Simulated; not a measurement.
# Simulated STM of Au(511), part 2 of 3

Aim: Tersoff-Hamann images and vacuum spectra of Au(511).

Plane-wave DFT, PBE-D3(BJ), built-in PAW (the session's first sound run).

So far, work function, upper face (eV): step 2 (relaxation) 5.07.

### 3. Images and spectra

This step: plane-wave DFT, PBE-D3(BJ), built-in PAW; Tersoff-Hamann images.

In the Tersoff-Hamann model the current follows the density of the states between the Fermi level and the bias, at the tip's place. That density is a faint tail, so the mesh is dense, empty bands are added and converged tightly, and narrow windows give the spectrum.

Input file input.yaml:

```yaml
crystal:
  lattice:
    - [2.88499567, -1.0e-09, 0.0]
    - [-1.4424978325, 7.4954386105, 0.0]
    - [0.0, 0.0, 24.851963661]
  atoms:
    - { symbol: Au, position: [0.555555555, 0.11111111, 0.3420252869] }
    - { symbol: Au, position: [0.74074074, 0.48148148, 0.3736202295] }
    - { symbol: Au, position: [0.925925925, 0.85185185, 0.4052151721] }
    - { symbol: Au, position: [0.110864709, 0.2222265361, 0.4384949278] }
    - { symbol: Au, position: [0.2973702737, 0.5960864937, 0.4694753559] }
    - { symbol: Au, position: [0.4829368954, 0.9676995785, 0.5040804273] }
    - { symbol: Au, position: [0.6650683534, 0.331176977, 0.5352340398] }
    - { symbol: Au, position: [0.8515776776, 0.7058858907, 0.5645450373] }
    - { symbol: Au, position: [0.0416703514, 0.0875169435, 0.6057774711] }
    - { symbol: Au, position: [0.2236023605, 0.4483487078, 0.631401777] }
    - { symbol: Au, position: [0.4042088785, 0.8129315509, 0.6585125212] }
kpoints:
  mp_grid: { grid: [22, 8, 1] }
hamiltonian:
  xc: pbe
  dispersion: d3bj
scf:
  occupations: { method: fermi_dirac, width: 0.05 }
  convergence: { dr2_threshold: 1.0e-09 }
  n_extra_bands: 23
efield:
  axis: 3
  dipole_correction: true
  ramp_position: 0.97
  ramp_width: 0.06
output:
  band_densities:
    - { e_range: [-0.3, 0] }
    - { e_range: [-1.0, 0] }
    - { e_range: [-2.0, 0] }
    - { e_range: [0, 0.3] }
    - { e_range: [0, 1.0] }
    - { e_range: [0, 2.0] }
    - { e_range: [-2.0, -1.8] }
    - { e_range: [-1.8, -1.6] }
    - { e_range: [-1.6, -1.4] }
    - { e_range: [-1.4, -1.2] }
    - { e_range: [-1.2, -1.0] }
    - { e_range: [-1.0, -0.8] }
    - { e_range: [-0.8, -0.6] }
    - { e_range: [-0.6, -0.4] }
    - { e_range: [-0.4, -0.2] }
    - { e_range: [-0.2, 0.0] }
    - { e_range: [0.0, 0.2] }
    - { e_range: [0.2, 0.4] }
    - { e_range: [0.4, 0.6] }
    - { e_range: [0.6, 0.8] }
    - { e_range: [0.8, 1.0] }
    - { e_range: [1.0, 1.2] }
    - { e_range: [1.2, 1.4] }
    - { e_range: [1.4, 1.6] }
    - { e_range: [1.6, 1.8] }
    - { e_range: [1.8, 2.0] }
  band_residual_tolerance: 0.0001
  dos: { projected: true, e_range: [-5, 4] }
  write_potential: true
  write_density: true
  volumetric_format: npy
```

Launch:

```sh
> dft run input.yaml --threads 4 --pin off --max-ram 6144MiB --backend cpu --events-out ev --progress --plain --runs-dir out
```

Numbers of over 12 decimals in the logs are rounded to 6 here.

The program printed:

```text
[...]
Crystal: 11 atoms, lattice volume = 537.407 Å³
Basis set: ecut = 420 eV, 10483 PW (Γ)
Bands: 128, of which v1, the nominal top of the filled ones, is band 105 counted from 1 (104 counted from 0)
Symmetry: 1 space group operations
[...]
k-points: 90 of 176 (time reversal used)
[...]
SCF iter   1: F=—  HF=-144645.442102 eV  |F-HF|=—  |Δ(HF+E_count)|=         —  Δρ=2.53e-3  dr2=4.59e-1  ethr=1.77e-3  p=-0.002 e·Å  D=-6.61e-4 V/Å  ΔV_dip=0.02 eV  dr2_dipole=2.60e-4  V_vac-E_F(+/−)=4.69/4.68 eV  ⟨swp⟩=7.1  Hψ=47795  notcnv=0  defer=698
[...]
SCF iter   9: F=-144645.431794 eV  HF=-144645.431794 eV  |F-HF|=2.33e-10  |Δ(HF+E_count)|=   6.20e-9  Δρ=3.31e-7  dr2=7.37e-10  ethr=1.00e-12  p=-0.003 e·Å  D=-1.16e-3 V/Å  ΔV_dip=0.03 eV  dr2_dipole=1.38e-13  V_vac-E_F(+/−)=5.07/5.04 eV  ⟨swp⟩=21.3  Hψ=66077  notcnv=0
SCF 1 converged in 9 iterations: F = -144645.431794 eV  dr2 = 7.37e-10
[...]
WARN: The output density's exchange-correlation potential varies sharply where the density is thin. Do not read a vacuum level from v_tot or v_xc, or from such a field of the output density. On a cell that repeats whose density bears no net charge and no dipole along the vacuum's axis use v_es (v_loc + v_h of the components); under efield.dipole_correction with no amplitude use v_es + v_field, which holds any externa [...]
SCF converged after 9 iterations
Free energy (F): -144645.431794 eV
[...]
Internal energy: -144645.403235 eV  (E = F + TS)
E sigma→0 (E₀):  -144645.417514 eV
Entropy (-TS):   -0.028559 eV (-2.596 meV/atom)
Fermi energy:    3.844904 eV
Dipole field:    D = -0.001158 V/Å  (p = -0.003439 e·Å, saw-weighted, corrected)
Work function:   Φ+ = 5.0670 eV   Φ− = 5.0382 eV
[...]
--- Band table (eV; the first three rows and the last of 90) ---
  k-point 0: bands = [... 101 lower, 2.1078, 2.1224, 2.1866, 2.5910, 2.7224, 2.8306, 3.9196, 4.1382, ... 19 higher]
  k-point 1: bands = [... 101 lower, 2.0971, 2.0994, 2.2083, 2.2962, 2.7426, 3.2773, 3.5500, 4.7310, ... 19 higher]
  k-point 2: bands = [... 101 lower, 2.0622, 2.0931, 2.2310, 2.4348, 2.8143, 3.3905, 4.0720, 4.6314, ... 19 higher]
  k-point 89: bands = [... 101 lower, 4.2506, 4.7311, 4.8800, 4.9064, 5.5161, 6.0027, 6.1580, 6.3831, ... 19 higher]
--- Band densities, each state counted as filled ---
  window                                       electrons  max residual (eV)  cut levels
  e_range: [-0.3, 0]                            0.886364             3.1e-6           0
  e_range: [-1, 0]                              3.170455             3.1e-6           0
  e_range: [-2, 0]                             15.465909             3.1e-6           0
  e_range: [0, 0.3]                             1.079545             1.4e-5           0
  e_range: [0, 1]                               3.500000             3.4e-5           0
  e_range: [0, 2]                               7.022727             3.4e-5           0
  e_range: [-2, -1.8]                           5.556818             2.1e-6           0
  e_range: [-1.8, -1.6]                         3.818182             2.3e-6           0
  e_range: [-1.6, -1.4]                         1.113636             2.3e-6           0
  e_range: [-1.4, -1.2]                         1.170455             2.5e-6           0
  e_range: [-1.2, -1]                           0.636364             2.5e-6           0
  e_range: [-1, -0.8]                           0.613636             2.5e-6           0
  e_range: [-0.8, -0.6]                         0.568182             2.5e-6           0
  e_range: [-0.6, -0.4]                         0.704545             2.5e-6           0
  e_range: [-0.4, -0.2]                         0.693182             2.6e-6           0
  e_range: [-0.2, 0]                            0.590909             3.1e-6           0
  e_range: [0, 0.2]                             0.818182             1.1e-5           0
  e_range: [0.2, 0.4]                           0.568182             1.4e-5           0
  e_range: [0.4, 0.6]                           0.659091             3.2e-5           0
  e_range: [0.6, 0.8]                           0.727273             3.3e-5           0
  e_range: [0.8, 1]                             0.727273             3.4e-5           0
  e_range: [1, 1.2]                             0.579545             3.3e-5           0
  e_range: [1.2, 1.4]                           0.920455             2.7e-5           0
  e_range: [1.4, 1.6]                           0.534091             2.2e-5           0
  e_range: [1.6, 1.8]                           0.795455             2.6e-5           0
  e_range: [1.8, 2]                             0.693182             2.0e-5           0
```

Wall time 4.3 min (4 threads of Arm Neoverse V2, shared host); peak memory 5.9 GiB; 17 min of CPU time.

Numbers from this step:

| Property | Result |
| --- | --- |
| energy at zero smearing | -144645.4175 eV |
| work function, upper face | 5.067 eV |
| work function, lower face | 5.038 eV |
| dipole along the normal | -0.003439 e·Å |
| decay constant at -0.3 V | 1.210 Å⁻¹ |
| decay constant at -1 V | 1.241 Å⁻¹ |
| decay constant at -2 V | 1.287 Å⁻¹ |
| decay constant at +0.3 V | 1.203 Å⁻¹ |
| decay constant at +1 V | 1.167 Å⁻¹ |
| decay constant at +2 V | 1.050 Å⁻¹ |
| step between the vacuum levels | 0.02878 eV |

Tip height over the top atom over a1 and a2. Constant current at the density 1.537e-04 e/Å^3, sample bias +1 V.

Ten even steps from '0' (2.35 Å) to '9' (3.34 Å):
```
77777888888888877777
88888888999888888888
99999999999999999998
99999999999999999999
99999999999999999999
99999999999999999999
99999999999999999999
88889999999888888888
88888888888888777777
77777777777777777777
66666666666666666666
55556666555555555555
55555555555444444444
44444444444444444444
33444444333333333333
33333333333322222333
22222222222222222222
22222222111111111111
11111111110000000111
00000000000000000000
00000000000000000000
00000000000000000000
11111111111111111111
22222222222222222222
44444444444444444444
55555555555555555555
66666677777777766666
```
Columns: a1 from 0 to 0.95; rows upwards: a2 from 0 to 0.963.

Tip height over the top atom over a1 and a2. Constant current at the density 1.450e-06 e/Å^3, sample bias +1 V.

Values in Å, 12 rows by 16 columns, each cell a mean:
```
5.14 5.14 5.14 5.15 5.15 5.15 5.15 5.15 5.15 5.15 5.15 5.15 5.15 5.14 5.14 5.14
5.22 5.22 5.22 5.22 5.22 5.22 5.23 5.23 5.22 5.22 5.22 5.22 5.22 5.22 5.22 5.22
5.23 5.23 5.23 5.23 5.24 5.24 5.24 5.24 5.24 5.23 5.23 5.23 5.23 5.23 5.23 5.23
5.18 5.18 5.19 5.19 5.19 5.19 5.19 5.19 5.19 5.18 5.18 5.18 5.18 5.18 5.18 5.18
5.08 5.08 5.08 5.08 5.08 5.08 5.08 5.08 5.08 5.08 5.08 5.08 5.08 5.08 5.08 5.08
4.94 4.94 4.94 4.94 4.94 4.94 4.94 4.94 4.94 4.94 4.94 4.94 4.94 4.94 4.94 4.94
4.79 4.79 4.79 4.79 4.79 4.79 4.79 4.79 4.78 4.78 4.78 4.78 4.78 4.78 4.78 4.78
4.64 4.64 4.64 4.64 4.64 4.64 4.64 4.64 4.63 4.63 4.63 4.63 4.63 4.63 4.63 4.64
4.55 4.55 4.55 4.55 4.55 4.55 4.54 4.54 4.54 4.54 4.54 4.54 4.54 4.54 4.54 4.55
4.61 4.61 4.61 4.61 4.61 4.61 4.61 4.61 4.61 4.61 4.61 4.61 4.61 4.61 4.61 4.61
4.79 4.79 4.79 4.79 4.80 4.80 4.80 4.80 4.80 4.80 4.80 4.80 4.80 4.80 4.80 4.79
4.99 4.99 4.99 4.99 4.99 5.00 5.00 5.00 5.00 5.00 5.00 5.00 5.00 4.99 4.99 4.99
```
Columns: a1 from 0 to 0.95; rows upwards: a2 from 0 to 0.963.

Tip height over the top atom over a1 and a2. Constant current at the density 4.835e-04 e/Å^3, sample bias +2 V.

Values in Å, 12 rows by 16 columns, each cell a mean:
```
3.16 3.17 3.18 3.19 3.20 3.21 3.22 3.22 3.22 3.21 3.21 3.20 3.19 3.18 3.17 3.16
3.29 3.29 3.30 3.31 3.32 3.33 3.34 3.34 3.33 3.33 3.32 3.31 3.30 3.29 3.28 3.28
3.29 3.30 3.31 3.32 3.33 3.34 3.34 3.34 3.33 3.32 3.32 3.30 3.29 3.29 3.29 3.29
3.20 3.21 3.22 3.23 3.24 3.24 3.24 3.24 3.23 3.22 3.21 3.20 3.19 3.19 3.19 3.19
3.03 3.04 3.05 3.06 3.07 3.07 3.06 3.06 3.05 3.04 3.03 3.02 3.01 3.01 3.01 3.02
2.87 2.88 2.89 2.89 2.90 2.89 2.89 2.88 2.87 2.86 2.85 2.84 2.84 2.84 2.85 2.86
2.74 2.75 2.76 2.76 2.76 2.76 2.75 2.74 2.73 2.72 2.71 2.70 2.70 2.71 2.72 2.73
2.61 2.62 2.62 2.62 2.62 2.61 2.60 2.59 2.58 2.57 2.56 2.56 2.56 2.57 2.58 2.60
2.43 2.44 2.44 2.44 2.43 2.42 2.41 2.40 2.39 2.38 2.38 2.38 2.39 2.40 2.41 2.42
2.36 2.36 2.36 2.36 2.35 2.35 2.34 2.34 2.33 2.33 2.33 2.33 2.34 2.34 2.35 2.35
2.57 2.57 2.57 2.57 2.58 2.59 2.59 2.60 2.60 2.60 2.60 2.60 2.59 2.58 2.58 2.57
2.90 2.91 2.91 2.92 2.93 2.94 2.95 2.96 2.96 2.96 2.95 2.95 2.93 2.92 2.91 2.91
```
Columns: a1 from 0 to 0.95; rows upwards: a2 from 0 to 0.963.

Tip height over the top atom over a1 and a2. Constant current at the density 7.304e-06 e/Å^3, sample bias +2 V.

Ten even steps from '_' (4.61 Å) to '@' (5.23 Å):
```
################%%%%%%%%################
%%%%%%%%%%%%%%%%%%%%%%%%%%%%%%%%%%%%%%%%
@@@@@@@@@@@@@@@@@@@@@@@@@@@@@@@@@@@@@@@@
@@@@@@@@@@@@@@@@@@@@@@@@@@@@@@@@@@@@@@@@
@@@@@@@@@@@@@@@@@@@@@@@@@@@@@@@@@@@@@@@@
@@@@@@@@@@@@@@@@@@@@@@@@@@@@@@@@@@@@@@@@
@@@@@@@@@@@@@@@@@@@@@@@@@@@@@@@@@@@@@@@@
@@@@@@@@@@@@@@@@@@@@@@@@@@@@@@@@@@@@@@@@
%%%%%%%%%%%%%%%%%%%%%%%%%%%%%%%%%%%%%%%%
%%%%%%%%%%%%%%%%%%%%%%%%%%%%%%%%%%%%%%%%
########################################
****************************************
++++++++++++++++++++++++++++++++++++++++
========================================
----------------------------------------
::::::::::::::::::::::::::::::::::::::::
........................................
________________________________________
________________________________________
________________________________________
________________________________________
________________________________________
........................................
----------------------------------------
========================================
++++++++++++++++++++++++++++++++++++++++
****************************************
```
Columns: a1 from 0 to 0.95; rows upwards: a2 from 0 to 0.963.

Density over a1 and a2. Constant height 5 Å over the top atom, sample bias +1 V.

Ten even steps from '0' (0.51 × 1e-6 e/Å³) to '9' (2.62 × 1e-6 e/Å³):
```
66666666666666666666
77777777777777777777
88888888888888888888
99999999999999999999
99999999999999999999
99999999999999999999
99999999999999999999
88888888888888888888
77777777777777777777
66666666666666666666
55555555555555555555
44444444444444444444
33333333333333333333
22222222222222222222
11111111111111111111
11111111111111111111
00000000000000000000
00000000000000000000
00000000000000000000
00000000000000000000
00000000000000000000
00000000000000000000
00000111111111111110
11111111111111111111
22222222222222222222
33333344444444443333
55555555555555555555
```
Columns: a1 from 0 to 0.95; rows upwards: a2 from 0 to 0.963.

The local density of states 4 A over the top atom by energy, zero at the Fermi level; values in e/(Å³ eV):

```
energy (eV)  mean over the cell  over Au (atom 11)
      -1.90              4.7e-6             1.1e-5
      -1.70              4.1e-6             9.4e-6
      -1.50              3.2e-6             7.3e-6
      -1.30              3.2e-6             7.0e-6
      -1.10              4.0e-6             8.1e-6
      -0.90              5.6e-6             1.2e-5
      -0.70              3.8e-6             7.7e-6
      -0.50              9.6e-6             1.9e-5
      -0.30              1.0e-5             2.0e-5
      -0.10              1.1e-5             2.2e-5
       0.10              1.2e-5             2.2e-5
       0.30              1.3e-5             2.7e-5
       0.50              1.4e-5             2.8e-5
       0.70              1.7e-5             3.4e-5
       0.90              2.0e-5             4.2e-5
       1.10              3.7e-5             7.4e-5
       1.30              3.1e-5             6.2e-5
       1.50              5.5e-5             1.0e-4
       1.70              5.4e-5             1.0e-4
       1.90              4.7e-5             7.4e-5
```

States from 0 to 0.3 eV. Table of planar mean of the window's density by height over the top atom:

```
height over the top atom (Å)  planar mean of the window's density (e/Å³)
                        1.50                                     0.00107
                        1.75                                      6.5e-4
                        2.00                                      3.8e-4
                        2.25                                      2.2e-4
                        2.50                                      1.2e-4
                        2.75                                      7.0e-5
                        3.00                                      3.9e-5
                        3.25                                      2.2e-5
                        3.50                                      1.2e-5
                        3.75                                      6.7e-6
                        4.00                                      3.6e-6
                        4.25                                      2.0e-6
                        4.50                                      1.1e-6
                        4.75                                      5.9e-7
                        5.00                                      3.2e-7
                        5.25                                      1.8e-7
                        5.50                                      9.6e-8
                        5.75                                      5.2e-8
                        6.00                                      2.8e-8
                        6.25                                      1.6e-8
                        6.50                                      8.5e-9
                        6.75                                      4.6e-9
```

Projected DOS per atom over height of the atomic layer and energy from the Fermi level. Layers: Au Au Au Au Au Au Au Au Au Au Au from below.

Ten even steps from '_' (0.10 states/eV) to '@' (3.46 states/eV), each cell a mean:
```
______________________
______________________
______________________
______________________
______________________
______________________
______________________
______________________
______________________
______________________
______________________
______________________
______________________
::::::........::::::--
@@######**##**######%%
@@@@##**==++++++**@@%%
%%%%**====++++++**%%%%
%%%%**==++++++==**%%%%
%%****==========****%%
**************++**++++
++++##****##****##**++
==++++++******++**++++
```
Columns: height of the atomic layer (Å) from 8.5 to 16.4 (not evenly spaced); rows upwards: energy from the Fermi level (eV) from -4.97 to 3.92.

Band density in the ca plane at fractional y = 0.088, with atoms of Au within 0.2 Å of it.

Ten steps, logarithmic in the rise over the least value, from '0' (0.00 × 1e-2 Å⁻³) to '9' (2.59 × 1e-2 Å⁻³), each cell a mean:
```
00123566665444555555555457898655432110000000
00124567786534555555655556777654432110000000
00134677898643445556665555565554432110000000
00134688898743445556665544555554432110000000
00124677897633445556655555666554432110000000
00124567776534555555555556787654432110000000
00123456665445555555554457898655432110000000
00123456655445666555544447998665432110000000
```
Columns run along c (16.0 Å, from fractional 0.22 to 0.86 of the cell), rows up along a (2.9 Å). Atoms in or near the plane, at fractional coordinates: Au at (0.34, 0.56), Au at (0.61, 0.04).

Band density in the ca plane at fractional y = 0.088, with atoms of Au within 0.2 Å of it.

Ten steps, logarithmic in the rise over the least value, from '0' (0.00 × 1e-2 Å⁻³) to '9' (9.81 × 1e-2 Å⁻³), each cell a mean:
```
00123456665434455544444447898654321100000000
00123566786533444445554446777554321100000000
00124577898643344455655445555544321100000000
00124678898743334456665444555443321100000000
00124577797643344455555445665544321100000000
00123566776433444445554446787654321100000000
00123456655434455544444447898654321100000000
00123455555444556554444447998654321100000000
```
Columns run along c (16.0 Å, from fractional 0.22 to 0.86 of the cell), rows up along a (2.9 Å). Atoms in or near the plane, at fractional coordinates: Au at (0.34, 0.56), Au at (0.61, 0.04).

Band density in the ca plane at fractional y = 0.088, with atoms of Au within 0.2 Å of it.

Ten steps, logarithmic in the rise over the least value, from '0' (0.00 Å⁻³) to '9' (0.60 Å⁻³), each cell a mean:
```
00001234555322344422222247998642110000000000
00012356887521233234432235787532110000000000
00012468999631122245554223454322110000000000
00012468999741112246664322333222110000000000
00012467898631222245553224555322110000000000
00011346787522233334332236887532110000000000
00001234454322345432222247998642110000000000
00001233333223455432221247998642110000000000
```
Columns run along c (16.0 Å, from fractional 0.22 to 0.86 of the cell), rows up along a (2.9 Å). Atoms in or near the plane, at fractional coordinates: Au at (0.34, 0.56), Au at (0.61, 0.04).

By hand: a state at energy E under a flat barrier decays with κ = 0.512 √(barrier in eV) Å⁻¹. For the window at +0.3 V the mean barrier is 5.07 − (+0.15) = 4.92 eV, so κ = 1.14 Å⁻¹ for states at the zone centre; the fit gives 1.20 Å⁻¹. It is larger, as for states with momentum along the surface, which decay faster.

Over the biases and setpoints the corrugation runs from 0.51 to 1.1 Å.

(Continued in part 3 of 3.)

[Logs are printed without paths, hosts, clocks, repeated set-up lines and the standing remarks that a program may print on its own settings, such as how far it seeks lower states.]

[Hosts, paths, dates, database ids (printed as entryN), source tags and the programs' standing remarks are cut or masked in the printed files.]
